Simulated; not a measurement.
# Relaxation energies, trap level and residence time of an excess hole in a model of glassy 68TiO₂–32SiO₂

## What is wanted

Mixed titania–silica glass is used in optical coatings, where a trapped hole leaves fixed charge and can add absorption below the gap. Two things matter to a device group: how deep the network pulls the hole's level into the gap, and whether the hole stays long enough at 358 K (85 °C) to count as stored charge. A third question concerns method: can the energy of the trapped state be read from two eigenvalues instead of a difference of total energies?

## Four energies and two eigenvalues

The model is a periodic cell of 84 atoms. The neutral cell is relaxed to the structure $R_0$. One electron is then removed, with a uniform background keeping the cell neutral overall, and the atoms relax to $R_q$. Each charge state is computed on each structure, which gives four energies and two relaxation energies:

$$\lambda_q=E_q(R_0)-E_q(R_q),\qquad \lambda_0=E_0(R_q)-E_0(R_0).$$

The first is what the charged cell gains by relaxing. The second is the strain left in the network if the hole is suddenly filled. If both charge states had parabolas of the same curvature, the two would be equal.

The vertical level is $V=E(N)-E(N-1)$ at fixed atoms, which is minus the energy to remove an electron. Writing it out on both structures gives an identity:

$$V(R_q)-V(R_0)=\lambda_q+\lambda_0 .$$

Janak's theorem, $\partial E/\partial f=\epsilon$, turns the vertical level into an integral over the occupation $f$ of the state. If $\epsilon$ is linear in $f$, the integral is the mean of its end values:

$$V(R_q)=\int_0^1\epsilon(f)\,df\approx\tfrac12\left[\epsilon_0(R_q)+\epsilon_q(R_q)\right]=V_{\rm SJ}.$$

The difference of the end values, $U=\epsilon_0(R_q)-\epsilon_q(R_q)$, is the curvature of $E(N)$. It contains the self-interaction of the localised state and its interaction with images and background.

For thermal release, the hole is taken to return to the frontier level of the unrelaxed network at a cost of about $\lambda_q$:

$$\tau=\nu^{-1}e^{\lambda_q/k_BT}.$$

| quantity | symbol | value | unit | origin |
| --- | --- | --- | --- | --- |
| energy of the neutral cell on its own structure R₀, less −85095 eV | $E_0(R_0)$ | −0.46271 | eV | computed [1] |
| energy of the charged cell on R₀ (first step of its relaxation), same zero | $E_q(R_0)$ | −4.39481 | eV | computed [1] |
| energy of the charged cell on its relaxed structure R_q | $E_q(R_q)$ | −4.65723 | eV | computed [1] |
| energy of the neutral cell on R_q | $E_0(R_q)$ | 0.36807 | eV | computed [1] |
| highest filled level of the neutral cell on R₀, on the runs' scale (zero at the mean electrostatic potential) | $\epsilon_0(R_0)$ | 4.1485 | eV | computed [1] |
| highest filled level of the neutral cell on R_q | $\epsilon_0(R_q)$ | 5.6474 | eV | computed [1] |
| the same level in the charged cell on R_q (now empty in one spin) | $\epsilon_q(R_q)$ | 4.4216 | eV | computed [1] |
| distance from the highest filled to the lowest empty level of the neutral cell on R₀, zone centre (either may be an isolated state) | $E_g$ | 2.76 | eV | computed [1] |
| temperature | $T$ | 358 | K | chosen condition |
| attempt frequency | $\nu$ | 1.00×10¹³ | 1/s | assumed, of the order of a lattice vibration |
| unscreened image energy of a unit point charge in this cell, αe²/(8πε₀V^(1/3)) | $u$ | 1.95 | eV | from the cell, by an Ewald sum |

[1] Computed: unnamed code, Kohn-Sham DFT, PBE, PAW, plane waves; PAW set soft_1.

Constants: $k_B$ = 8.6173×10⁻⁵ eV/K.

## Working

The spin moments show where the hole sits after relaxation.

Atoms with the largest spin moments in the charged, relaxed cell (moments in spheres about the atoms) (computed: unnamed code, Kohn-Sham DFT, PBE, PAW, plane waves; PAW set soft_1):

| atom | moment (μB) | share of the summed magnitudes |
| --- | --- | --- |
| O | 0.43 | 0.50 |
| O | 0.28 | 0.32 |
| O | 0.025 | 0.029 |

Two oxygen atoms carry 0.50 + 0.32 = 0.82 of the summed magnitudes, so the relaxed hole is localised.

**Relaxation energies.**

$$\lambda_q=-4.39481-(-4.65723)=0.262\ \text{eV}$$

$$\lambda_0=0.36807-(-0.46271)=0.831\ \text{eV}$$

**Move of the level.**

$$V(R_0)=-0.46271-(-4.39481)=3.9321\ \text{eV}$$

$$V(R_q)=0.36807-(-4.65723)=5.0253\ \text{eV}$$

$$\lambda_q+\lambda_0=0.262+0.831=1.09\ \text{eV}$$

The difference of the two vertical levels is the same 1.09 eV, as the identity requires. The neutral cell's eigenvalue moves further:

$$\Delta\epsilon=5.6474-4.1485=1.50\ \text{eV}.$$

**Midpoint and curvature.**

$$V_{\rm SJ}=\frac{5.6474+4.4216}{2}=5.0345\ \text{eV}$$

$$U=5.6474-4.4216=1.23\ \text{eV}$$

On the unrelaxed structure, the eigenvalue already stands above the vertical level:

$$\delta(R_0)=4.1485-3.9321=0.22\ \text{eV}.$$

**Residence time.**

$$\tau=\frac{1}{1.00\times10^{13}\ \text{s}^{-1}}\exp\!\left[\frac{0.262\ \text{eV}}{(8.6173\times10^{-5}\ \text{eV/K})(358\ \text{K})}\right]=4.9\times10^{-10}\ \text{s}$$

| quantity | model | reference value | unit | model less reference |
| --- | --- | --- | --- | --- |
| vertical level on R_q: midpoint of two eigenvalues against the difference of total energies | 5.0345 | 5.0253 (a) | eV | +0.0092 |
| the neutral cell's eigenvalue alone against the same difference | 5.6474 | 5.0253 (a) | eV | +0.622 |
| relaxation energy of the charged cell against the strain energy of the neutral one (equal for equal parabolas) | 0.262 | 0.831 (a) | eV | −0.569 (−68 %) |

(a) Full calculation, as in [1].

## What the comparison shows

The references are total-energy results from the same PBE runs, not measurements. The midpoint works: it lies 0.0092 eV above the difference of total energies, under one per cent of $U$. This is what an $\epsilon$ nearly linear in the occupation would give; it does not test the functional. The neutral eigenvalue alone is too high by 0.622 eV, close to the $U/2$ expected from a linear $\epsilon(f)$. Because this offset is only 0.22 eV on $R_0$, the eigenvalue exaggerates the move of the level.

The relaxation energies are far from equal. The full calculation shows that the hole on $R_0$ is spread over many oxygen atoms, none with a moment much above 0.1 μB. The charged cell therefore starts in a more extended state than the trapped one, below the trapped state's own parabola, and this makes $\lambda_q$ smaller. A difference in curvature may contribute as well.

## Corrections for the finite cell

Periodic images and background lower the energy of a localised unit charge by $u/\epsilon$, where $\epsilon$ is the screening available: $\epsilon_\infty$ with fixed atoms, $\epsilon_s$ after relaxation. If the hole is already localised on $R_0$, $\lambda_q$ is therefore too small by

$$u\left(\frac{1}{\epsilon_\infty}-\frac{1}{\epsilon_s}\right).$$

For a linear lattice response, the strain stored equals the energy gained, so $\lambda_0$ lacks the same term. If the hole is instead spread over the whole cell on $R_0$, the charged cell has almost no image error there, and $\lambda_q$ is too large by $u/\epsilon_s$; the error of $\lambda_0$ stays as before. The spin moments on $R_0$ put this cell nearer the second case.

The dielectric constants of this model were not computed. With rough values of 5 for $\epsilon_\infty$ and 20 for $\epsilon_s$, the first term is about 0.3 eV and the second about 0.1 eV. Neither case explains the inequality: the first raises both energies equally, and the second widens the gap between them.

## Answer and its doubt

For this cell at the PBE level, without image corrections, the relaxation energies are 0.262 and 0.831 eV and the vertical level rises by 1.09 eV. The midpoint of the two eigenvalues gives the vertical level of the trapped state to within about 0.01 eV of the total-energy result, so two eigenvalues suffice here. For a hole spread out on $R_0$, the rough image terms would lower $\lambda_q$ by about 0.1 eV and raise $\lambda_0$ by about 0.3 eV, adding about 0.2 eV to the rise of the level. PBE also spreads excess carriers too widely and so understates both relaxation energies.

The nominal stay is about half a nanosecond, too short for lasting stored charge, but the calculation does not settle the point. The image term for a hole spread out on $R_0$ would shorten the stay to roughly $10^{-11}$ s. The functional error, and any release barrier above $\lambda_q$, would lengthen the stay. The frontier level of a small cell is also not a mobility edge, and another sample of the glass would have other traps.

A better number needs the dielectric constants of the model, larger cells, a functional that removes the self-interaction of the hole, and a computed release path, repeated over many samples. Thermally stimulated current measurements on the actual film would probe the distribution of release energies.

## The limiting input

The release energy $\lambda_q$ limits the residence time, through

$$\frac{d\ln\tau}{d\lambda_q}=\frac{1}{k_BT}.$$

At 358 K, a change of 0.1 eV alters $\tau$ by a factor of about 25, and 0.3 eV by some $10^4$. The time varies only as $1/\nu$, so a tenfold error in the attempt frequency matters no more than about 0.07 eV in $\lambda_q$.

Wall times in the study that this comes from, which may hold more runs than are used here (Ti19Si9O56, 84 atoms, k-mesh 1×1×1, cutoff 420 eV), all on 4 threads of AMD EPYC 9R14 (Zen 4), shared host:

| run | level | charge | runs | wall time |
| --- | --- | --- | --- | --- |
| relaxation of atoms | PBE | 0 | 1 | 54 s |
| SCF and DOS | PBE | 0 | 2 | 15 to 17 s each |
| relaxation of atoms | PBE, spin-polarised | -1 | 1 | 2.4 min |
| SCF and DOS | PBE, spin-polarised | +1 | 2 | 36 to 46 s each |
| relaxation of atoms | PBE, spin-polarised | +1 | 1 | 2.2 min |
